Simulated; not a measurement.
# Simulated STM of Au(331), part 3 of 3

What would an STM show on Au(331) at several biases?

Plane-wave DFT, PBE, built-in PAW (the session's first sound run).

So far, work function, upper face (eV): step 2 (relaxing the slab) 5.04; step 3 (images and spectra) 5.05.

## (4) A changed input

Level of this step: plane-wave DFT, PBE, built-in PAW; Tersoff-Hamann images.

A run with a changed input: it repeats the earlier run that gave the images with kpoints.mp_grid.grid from [22, 10, 1] to [5, 3, 1]; its output block differs too.

input.yaml

```yaml
crystal:
  lattice:
    - [2.88499567, -1.1e-09, 0.0]
    - [-1.4424978325, 6.2877022806, 0.0]
    - [0.0, 0.0, 25.4241457477]
  atoms:
    - { symbol: Au, position: [0.05263158, 0.10526316, 0.3343278506] }
    - { symbol: Au, position: [0.736842105, 0.47368421, 0.3711438838] }
    - { symbol: Au, position: [0.42105263, 0.84210526, 0.407959917] }
    - { symbol: Au, position: [0.1046207856, 0.2101330061, 0.4509814758] }
    - { symbol: Au, position: [0.7953894419, 0.5933978688, 0.4864355704] }
    - { symbol: Au, position: [0.4767624061, 0.9576175392, 0.5287918661] }
    - { symbol: Au, position: [0.1673880194, 0.3404003749, 0.5628198419] }
    - { symbol: Au, position: [0.8521687298, 0.7113589784, 0.6089623493] }
    - { symbol: Au, position: [0.530141009, 0.0679731848, 0.6454035935] }
    - { symbol: Au, position: [0.2105292458, 0.4294080527, 0.6757426075] }
kpoints:
  mp_grid: { grid: [5, 3, 1] }
hamiltonian:
  xc: pbe
scf:
  occupations: { method: fermi_dirac, width: 0.05 }
  convergence: { dr2_threshold: 1.0e-09 }
  n_extra_bands: 22
efield:
  axis: 3
  dipole_correction: true
  ramp_position: 0.97
  ramp_width: 0.06
output:
  band_densities: [{ e_range: [-0.4, 0] }, { e_range: [0, 0.4] }]
  write_potential: true
  write_density: true
  volumetric_format: npy
```

Command:

```
$ dft run input.yaml --threads 4 --pin off --max-ram 6144MiB --backend cpu --events-out ev --progress --plain --runs-dir out
```

Numbers of over 12 decimals in the logs are rounded to 6 here.

The program printed:

```text
[...]
Crystal: 10 atoms, lattice volume = 461.194 Å³
Basis set: ecut = 420 eV, 9005 PW (Γ)
Bands: 117, of which v1, the nominal top of the filled ones, is band 95 counted from 1 (94 counted from 0)
Symmetry: 1 space group operations
[...]
k-points: 8 of 15 (time reversal used)
[...]
SCF iter   1: F=—  HF=-131491.561116 eV  |F-HF|=—  |Δ(HF+E_count)|=         —  Δρ=3.33e-3  dr2=5.46e-1  ethr=1.77e-3  p=0.002 e·Å  D=6.25e-4 V/Å  ΔV_dip=-0.02 eV  dr2_dipole=2.27e-4  V_vac-E_F(+/−)=4.80/4.81 eV  ⟨swp⟩=6.9  Hψ=3857  notcnv=0  defer=53
[...]
SCF iter  11: F=-131491.530968 eV  HF=-131491.530968 eV  |F-HF|=1.16e-10  |Δ(HF+E_count)|=   1.78e-9  Δρ=2.42e-7  dr2=6.38e-10  ethr=1.00e-12  p=-0.001 e·Å  D=-4.40e-4 V/Å  ΔV_dip=0.01 eV  dr2_dipole=7.66e-14  V_vac-E_F(+/−)=5.17/5.16 eV  ⟨swp⟩=3.8  Hψ=2189  notcnv=0
SCF 1 converged in 11 iterations: F = -131491.530968 eV  dr2 = 6.38e-10
[...]
SCF converged after 11 iterations
Free energy (F): -131491.530968 eV
[...]
Internal energy: -131491.515539 eV  (E = F + TS)
E sigma→0 (E₀):  -131491.523253 eV
Entropy (-TS):   -0.015429 eV (-1.543 meV/atom)
Fermi energy:    4.225662 eV
Dipole field:    D = -0.000440 V/Å  (p = -0.001123 e·Å, saw-weighted, corrected)
Work function:   Φ+ = 5.1721 eV   Φ− = 5.1609 eV
[...]
--- Band table (eV; the first three rows and the last of 8) ---
  k-point 0: bands = [... 91 lower, 2.6485, 2.7885, 2.8115, 2.8904, 2.9826, 3.4721, 4.0950, 4.6216, ... 18 higher]
  k-point 1: bands = [... 91 lower, 2.5517, 2.6305, 2.8408, 2.9597, 2.9721, 3.5685, 4.8230, 5.0201, ... 18 higher]
  k-point 2: bands = [... 91 lower, 2.4566, 2.5578, 3.5367, 3.7749, 4.4977, 4.9427, 5.3874, 5.9072, ... 18 higher]
  k-point 7: bands = [... 91 lower, 3.2571, 3.9199, 4.9134, 5.5920, 6.2754, 6.7790, 7.0777, 7.4195, ... 18 higher]
--- Band densities, each state counted as filled ---
  window                                       electrons  max residual (eV)  cut levels
  e_range: [-0.4, 0]                            1.200000             3.4e-6           0
  e_range: [0, 0.4]                             0.666667             3.9e-5           0
```

Elapsed: 24 s, on 4 threads of Arm Neoverse V1, shared host; peak memory 1.3 GiB.

| quantity | this run | earlier run | difference |
| --- | --- | --- | --- |
| work function, upper face (eV) | 5.172 | 5.054 | 0.12 |
| dipole along the normal (e·Å) | -0.001123 | -4.90e-5 | -0.0011 |
| decay constant at -0.4 V (Å⁻¹) | 1.259 | 1.250 | 0.0081 |
| corrugation at -0.4 V, setpoint from 3 Å (Å) | 0.8391 | 0.8026 | 0.036 |
| decay constant at +0.4 V (Å⁻¹) | 1.128 | 1.217 | -0.089 |
| corrugation at +0.4 V, setpoint from 3 Å (Å) | 0.8351 | 0.8802 | -0.045 |

What moves beyond 0.01 in its unit (for the dipole 0.5 % and 5e-5 e·Å, for corrugations under 0.1 Å a tenth of their size): dipole along the normal (-0.00107 e·Å), work function, upper face (+0.118 eV), decay constant at +0.4 V (-0.089 Å⁻¹), corrugation at +0.4 V, setpoint from 3 Å (-0.0451 Å) and corrugation at -0.4 V, setpoint from 3 Å (+0.0365 Å).

The change shows in the results, which are not taken further.

## (5) The same run with other settings

An input spoilt on purpose, to show how the run answers: it repeats the earlier run that gave the images with efield.amplitude to 0 and efield.dipole_correction from true to false, and scf.max_iter set to 100; its output block differs too.

input.yaml, as its differences from that of step 4:

```diff
@@ -17,3 +17,3 @@
 kpoints:
-  mp_grid: { grid: [5, 3, 1] }
+  mp_grid: { grid: [22, 10, 1] }
 hamiltonian:
@@ -24,7 +24,9 @@
   n_extra_bands: 22
+  max_iter: 100
 efield:
   axis: 3
-  dipole_correction: true
+  dipole_correction: false
   ramp_position: 0.97
   ramp_width: 0.06
+  amplitude: 0
 output:
```

The program printed:

```text
Error: invalid value for `efield.amplitude`: is zero with dipole_correction: false — the section would apply nothing; set a non-zero amplitude, enable dipole_correction, or remove the block
```

It took 0.02 s on 4 threads; peak memory 0.031 GiB.

The program refused the input before any cycle.

The program's message: “Error: invalid value for `efield.amplitude`: is zero with dipole_correction: false — the section would apply nothing; set a non-zero amplitude, enable dipole_correction, or remove the block”

The fault put into the input: a field block that applies nothing.

## (6) What came out

```
work function                                                          : 5.05 eV
filled states, sample bias -0.05 V, setpoint the mean density at 3 Å   : corrugation 0.88 Å, highest over Au
filled states, sample bias -0.05 V, setpoint the mean density at 4.5 Å : corrugation 0.57 Å, highest over Au
filled states, sample bias -0.4 V, setpoint the mean density at 3 Å    : corrugation 0.80 Å, highest over Au
filled states, sample bias -0.4 V, setpoint the mean density at 4.5 Å  : corrugation 0.52 Å, highest over Au
filled states, sample bias -1.2 V, setpoint the mean density at 3 Å    : corrugation 0.84 Å, highest over Au
filled states, sample bias -1.2 V, setpoint the mean density at 4.5 Å  : corrugation 0.52 Å, highest over Au
empty states, sample bias +0.05 V, setpoint the mean density at 3 Å    : corrugation 0.71 Å, highest over Au
empty states, sample bias +0.05 V, setpoint the mean density at 4.5 Å  : corrugation 0.43 Å, highest over Au
empty states, sample bias +0.4 V, setpoint the mean density at 3 Å     : corrugation 0.88 Å, highest over Au
empty states, sample bias +0.4 V, setpoint the mean density at 4.5 Å   : corrugation 0.58 Å, highest over Au
empty states, sample bias +1.2 V, setpoint the mean density at 3 Å     : corrugation 1.1 Å, highest over Au
empty states, sample bias +1.2 V, setpoint the mean density at 4.5 Å   : corrugation 0.69 Å, highest over Au
```

What this shows: The bright spots lie over Au in the filled states and over Au in the empty states, with corrugations from 0.43 to 1.1 Å. Between 3 and 5 Å the density falls as exp(−2κz) with κ from 1.11 to 1.26 Å⁻¹, so the current drops by a factor of 9.1 to 13 per ångström. On this stepped face the corrugation is mostly the profile of the step. Windows of 0.1 eV or less hold few states of the mesh, so their images are sensitive to sampling. The Tersoff-Hamann model takes an s-wave tip and leaves out forces between tip and sample. The in-plane cell was held at the value typed in, not relaxed. Spin-orbit coupling is left out, which matters for the bands of elements this heavy.

[Logs are printed without paths, hosts, clocks, repeated set-up lines and the standing remarks that a program may print on its own settings, such as how far it seeks lower states.]

[Hosts, paths, dates, database ids (printed as entryN), source tags and the programs' standing remarks are cut or masked in the printed files.]
